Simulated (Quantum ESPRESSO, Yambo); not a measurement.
Related calculations, starting from SnS2 (1T monolayer).

The cell holds 3 atoms: 1 Sn and 2 S. Cell: a = 3.705 Å, b = 3.705 Å, c = 15.000 Å, α = 90.0°, β = 90.0°, γ = 120.0°. Vacuum lies along c.

```xyz
3
Lattice="3.7050 0.0000 0.0000 -1.8525 3.2086 0.0000 0.0000 0.0000 15.0000" Properties=species:S:1:pos:R:3
Sn    0.0000    0.0000    7.5000
S     0.0000    2.1391    8.9803
S     1.8525    1.0695    6.0197
```

The structure was relaxed with PBE. The runs that relaxed it are not among those shown.

Bethe-Salpeter runs on one mesh (6×6×1) under biaxial strain per length, each on levels shifted by its own G0W0 run. Program: Yambo 5.3.0.

```tsv
run	strain (%)	binding (eV)	lowest exciton (eV)
-2 %	-2	1.150	2.273
-1 %	-1	1.153	2.261
+0 %	0	1.153	2.246
+1 %	1	1.155	2.228
+4 %	4	1.157	2.144
```

Q: Fit the last column against the strain by a parabola and predict the withheld run, +2 % (strain = 2). How good is the prediction?

A parabola y = a + b x + c x² by least squares on 5 rows; the slopes between neighbouring rows, -0.0114, -0.0153, -0.0179 and -0.0281 eV per %, show how far the series bends.

lowest exciton: 2.247 −0.01716 x −0.0021 x² eV, with an r.m.s. residual of 0.000 eV. It predicts 2.204 eV; the run gave 2.205 eV, a miss of +0.001 eV, 1 % of the range of the series. The prediction is good.

At zero strain the line moves by −17 meV per % and the binding by +1, so the direct gap moves by their sum, −16. One mesh does not settle the size of the binding.

Limits: not at the basis limit; no spin-orbit coupling.

Measured cost of this study's runs, whether or not they are used above (PBE, SnS2, 3 atoms, cutoff 84 Ry), on shared hosts:

| program | run | k-mesh | bands | empty bands | hardware | runs | wall time |
| --- | --- | --- | --- | --- | --- | --- | --- |
| Quantum ESPRESSO's pw.x | SCF | 9×9×1 | – | – | 8 MPI ranks of Arm Neoverse V2 | 6 | 21 to 26 s each |
| Quantum ESPRESSO's pw.x | states at fixed density | 6×6×1 | 100 | – | 8 MPI ranks of Arm Neoverse V2 | 6 | 20 to 27 s each |

Each time is that of one step. Some steps read the files of earlier runs, which need not all be listed here.

[Paths, hosts, dates, memory and timing lines, banners, echoed tables and standing remarks are left out of the program output.]

[Logs are printed without paths, hosts, clocks, repeated set-up lines and the standing remarks that a program may print on its own settings, such as how far it seeks lower states.]

[Runs of the session that timed out or met a known fault of the program may be left out.]

[Hosts, paths, dates, database ids (printed as entryN), source tags and the programs' standing remarks are cut or masked in the printed files.]

[This study's Quantum ESPRESSO runs used version 7.5.]
